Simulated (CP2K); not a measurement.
# NEXAFS of aminoethylene from linear-response TDDFT, part 3 of 3

Where do the core excitations of aminoethylene lie (C K and N K edges), and which settings decide that?

CP2K 2026.2; core excitations of aminoethylene by linear-response TDDFT with core-valence separation.

So far. Step 8 (Another functional, N K edge): Against PBEh(45%) in aug-cc-pVDZ, the leading line moves by -7.49 eV, to 390.44 eV; the strength of N3's goes from 0.0084 to 0.0043. The next line of N3 over the strength cut lies 0.36 eV higher, against 0.52. Step 9 (Another basis, C K edge): Against PBEh(45%) in aug-cc-pVDZ, the leading lines move by -0.31 eV (C1, to 281.14) and -0.30 eV (C2, to 282.06); the strength of C1's goes from 0.0417 to 0.0440.

### 10. GW2X on another functional, N K edge

Level of this step: core excitations by linear-response TDDFT with core-valence separation, all-electron GAPW, PBE0, GW2X correction of the core level (CP2K).

Changed: functional from PBEh(45%) to PBE0 and GW2X switched on. The orbitals of the earlier run with this functional and basis are copied in, so most of the SCF is skipped.

The input, run.inp:

```
&GLOBAL
  PROJECT mol
  RUN_TYPE ENERGY
  PRINT_LEVEL LOW
  PREFERRED_DIAG_LIBRARY SCALAPACK
&END GLOBAL
&FORCE_EVAL
  &DFT
    BASIS_SET_FILE_NAME EMSL_BASIS_SETS
    POTENTIAL_FILE_NAME POTENTIAL
    AUTO_BASIS RI_XAS MEDIUM
    CHARGE 0
    &MGRID
      CUTOFF 300
      REL_CUTOFF 50
      NGRIDS 5
    &END MGRID
    &QS
      METHOD GAPW
    &END QS
    &POISSON
      PERIODIC NONE
      PSOLVER WAVELET
    &END POISSON
    &SCF
      SCF_GUESS RESTART
      EPS_SCF 1.0E-07
      MAX_SCF 60
    &END SCF
    &XC
      &XC_FUNCTIONAL
        &HYB_GGA_XC_PBEH
        &END HYB_GGA_XC_PBEH
      &END XC_FUNCTIONAL
      &HF
        FRACTION 0.25
        &MEMORY
          MAX_MEMORY 4800
        &END MEMORY
      &END HF
    &END XC
    &XAS_TDP
      &DONOR_STATES
        DEFINE_EXCITED BY_INDEX
        ATOM_LIST 3
        STATE_TYPES 1s
        N_SEARCH 3
        LOCALIZE
      &END DONOR_STATES
      TAMM_DANCOFF T
      N_EXCITED 30
      GRID N 150 200
      &KERNEL
        RI_REGION 3
        &XC_FUNCTIONAL
          &HYB_GGA_XC_PBEH
          &END HYB_GGA_XC_PBEH
        &END XC_FUNCTIONAL
        &EXACT_EXCHANGE
          FRACTION 0.25
        &END EXACT_EXCHANGE
      &END KERNEL
      &GW2X
      &END GW2X
    &END XAS_TDP
    &LOCALIZE
    &END LOCALIZE
  &END DFT
  &SUBSYS
    &CELL
      ABC 13 13 13
      PERIODIC NONE
    &END CELL
    &TOPOLOGY
      &CENTER_COORDINATES
      &END CENTER_COORDINATES
    &END TOPOLOGY
    &COORD
      C     1.164923    0.318065    0.057079
      C     0.041968   -0.413275    0.171661
      N    -1.205283   -0.115372   -0.376144
      H     1.178996    1.283111   -0.451043
      H     2.102005   -0.056031    0.460587
      H     0.068000   -1.378089    0.682977
      H    -1.342586    0.849645   -0.665122
      H    -2.008023   -0.488054    0.120006
    &END COORD
    &KIND C
      BASIS_SET aug-cc-pVDZ
      POTENTIAL ALL
    &END KIND
    &KIND N
      BASIS_SET aug-cc-pVDZ
      POTENTIAL ALL
    &END KIND
    &KIND H
      BASIS_SET aug-cc-pVDZ
      POTENTIAL ALL
    &END KIND
  &END SUBSYS
&END FORCE_EVAL
```

Launch:

```bash
$ OMP_NUM_THREADS=2 cp2k.psmp -i run.inp -o run.out
```

Numbers of over 12 decimals in the logs are rounded to 6 here.

The log of the run:

```text
 [... SCF ...]
 Total energy:                                              -133.803856
 [...]
  # Start of calculations for donor state of type 1s for atom   3 of kind N
    The following localized MO(s) have been associated with the donor state(s)
    based on the overlap with the components of a minimal STO basis:
                                             Spin   MO index     overlap(sum)
                                                1          1          0.99347
[...]
4                        0.000018
      Final GW2X shift for this donor MO (eV):  13.945770
    Calculations done:
    First singlet XAS excitation energy (eV):                404.388231
    Ionization potentials for XPS (GW2X):                    405.967520
  !===========================================================================!
  !     End of TDDFPT driven X-rays absorption spectroscopy calculations      !
  !===========================================================================!
 ENERGY| Total FORCE_EVAL ( QS ) energy [hartree]           -133.074708
```

Elapsed: 11 s, on 2 threads of Arm Neoverse V2, shared host; peak memory 1.3 GiB; 17 s of CPU time.

The closing ENERGY line (-133.075 Ha) differs from the SCF total energy (-133.804 Ha); it is printed after the GW2X step and isn't used here.

Against PBEh(45%) in aug-cc-pVDZ, the leading line moves by +6.46 eV, to 404.39 eV. The next line of N3 over the strength cut lies 0.35 eV higher, against 0.52.

| atom | GW2X shift (eV) | core ionisation energy (eV) | leading line (eV) | term value (eV) |
| --- | --- | --- | --- | --- |
| N3 | 13.95 | 405.97 | 404.39 | 1.58 |

### 11. Scalar relativity, C K edge

Changed: relativity from none to ZORA.

The input, run.inp:

```
&GLOBAL
  PROJECT mol
  RUN_TYPE ENERGY
  PRINT_LEVEL LOW
  PREFERRED_DIAG_LIBRARY SCALAPACK
&END GLOBAL
&FORCE_EVAL
  &DFT
    BASIS_SET_FILE_NAME EMSL_BASIS_SETS
    POTENTIAL_FILE_NAME POTENTIAL
    AUTO_BASIS RI_XAS MEDIUM
    CHARGE 0
    &MGRID
      CUTOFF 300
      REL_CUTOFF 50
      NGRIDS 5
    &END MGRID
    &QS
      METHOD GAPW
    &END QS
    &POISSON
      PERIODIC NONE
      PSOLVER WAVELET
    &END POISSON
    &SCF
      SCF_GUESS ATOMIC
      EPS_SCF 1.0E-07
      MAX_SCF 60
    &END SCF
    &RELATIVISTIC
      METHOD ZORA
      ZORA_TYPE MP
      TRANSFORMATION ATOM
    &END RELATIVISTIC
    &XC
      &XC_FUNCTIONAL
        &HYB_GGA_XC_PBEH
          _BETA 0.45
        &END HYB_GGA_XC_PBEH
      &END XC_FUNCTIONAL
      &HF
        FRACTION 0.45
        &MEMORY
          MAX_MEMORY 4800
        &END MEMORY
      &END HF
    &END XC
    &XAS_TDP
      &DONOR_STATES
        DEFINE_EXCITED BY_INDEX
        ATOM_LIST 1 2
        STATE_TYPES 1s 1s
        N_SEARCH 3
        LOCALIZE
      &END DONOR_STATES
      TAMM_DANCOFF T
      N_EXCITED 30
      GRID C 150 200
      &KERNEL
        RI_REGION 3
        &XC_FUNCTIONAL
          &HYB_GGA_XC_PBEH
            _BETA 0.45
          &END HYB_GGA_XC_PBEH
        &END XC_FUNCTIONAL
        &EXACT_EXCHANGE
          FRACTION 0.45
        &END EXACT_EXCHANGE
      &END KERNEL
    &END XAS_TDP
    &LOCALIZE
    &END LOCALIZE
  &END DFT
  &SUBSYS
    &CELL
      ABC 13 13 13
      PERIODIC NONE
    &END CELL
    &TOPOLOGY
      &CENTER_COORDINATES
      &END CENTER_COORDINATES
    &END TOPOLOGY
    &COORD
      C     1.164923    0.318065    0.057079
      C     0.041968   -0.413275    0.171661
      N    -1.205283   -0.115372   -0.376144
      H     1.178996    1.283111   -0.451043
      H     2.102005   -0.056031    0.460587
      H     0.068000   -1.378089    0.682977
      H    -1.342586    0.849645   -0.665122
      H    -2.008023   -0.488054    0.120006
    &END COORD
    &KIND C
      BASIS_SET aug-cc-pVDZ
      POTENTIAL ALL
    &END KIND
    &KIND N
      BASIS_SET aug-cc-pVDZ
      POTENTIAL ALL
    &END KIND
    &KIND H
      BASIS_SET aug-cc-pVDZ
      POTENTIAL ALL
    &END KIND
  &END SUBSYS
&END FORCE_EVAL
```

The log of the run:

```text
 [... SCF ...]
 Total energy:                                              -133.899232
 [...]
  # Start of calculations for donor state of type 1s for atom   1 of kind C
    The following localized MO(s) have been associated with the donor state(s)
    based on the overlap with the components of a minimal STO basis:
                                             Spin   MO index     overlap(sum)
                                                1          3          0.98505
[...]
Mulliken population analysis retricted to the associated MO(s) yields:
                                                  Spin  MO index     charge
                                                     1         2      0.983
    Calculations done:
    First singlet XAS excitation energy (eV):                282.654009
  !===========================================================================!
  !     End of TDDFPT driven X-rays absorption spectroscopy calculations      !
  !===========================================================================!
 ENERGY| Total FORCE_EVAL ( QS ) energy [hartree]           -133.899232
```

Wall time 44 s (2 threads); peak memory 1.3 GiB; 73 s of CPU time.

Against PBEh(45%) in aug-cc-pVDZ, the leading lines move by +0.30 eV (C1, to 281.75) and +0.29 eV (C2, to 282.65).

### 12. The C K edge level by level

| level | exact exchange (%) | C1 (eV) | C2 (eV) |
| --- | --- | --- | --- |
| PBEh(45%) | 45 | 281.45 | 282.36 |
| BHandHLYP | 50 | 283.57 | 284.73 |
| PBEh(45%) + GW2X | 45 | 287.44 | 288.56 |

Leading lines.

### 13. The N K edge level by level

| level | exact exchange (%) | N3 (eV) |
| --- | --- | --- |
| PBE0 | 25 | 390.44 |
| PBEh(45%) | 45 | 397.93 |
| PBE0 + GW2X | 25 | 404.39 |
| PBEh(45%) + GW2X | 45 | 403.43 |

Leading lines.

### 14. Summary of results

```
C 1s ionisation energy, PBEh(45%) + GW2X  : C1 291.13 and C2 293.04 eV
N 1s ionisation energy, PBEh(45%) + GW2X  : N3 406.11 eV
C K edge, leading lines, PBEh(45%) + GW2X : C1 287.44 eV and C2 288.56 eV
N K edge, leading lines, PBEh(45%) + GW2X : N3 403.43 eV
```

In words: ZORA raises the C K line by 0.30 eV in this basis. At the C K edge the leading line of C1 moves from 281.4 eV (PBEh(45%)) to 283.6 eV (BHandHLYP); with GW2X it lies at 287.4 eV (PBEh(45%)). At PBEh(45%) + GW2X the leading lines run from C1 (bonded to C and 2 H) to C2 (bonded to C, N and H) over 1.12 eV. With GW2X the ionisation energy of N3 follows the functional less (405.97 and 406.11 eV) than the term value does (1.58 and 2.68 eV). At the N K edge the leading line of N3 moves from 390.4 eV (PBE0) to 397.9 eV (PBEh(45%)); with GW2X it lies at 404.4 eV (PBE0) and 403.4 eV (PBEh(45%)). Lines are vertical, at one geometry, with no vibrational structure. GW2X ionisation energies and lines can be off by 1 to 2 eV either way, and a good line position may hide errors that cancel. These values hold no scalar relativity, about 0.1 eV for C 1s. Rydberg lines, and the discretised continuum above threshold, depend on the basis and the box.

[Banner, clock and machine lines of the logs are left out without a mark of their own.]

[Logs are printed without paths, hosts, clocks, repeated set-up lines and the standing remarks that a program may print on its own settings, such as how far it seeks lower states.]

[Hosts, paths, dates, database ids (printed as entryN), source tags and the programs' standing remarks are cut or masked in the printed files.]
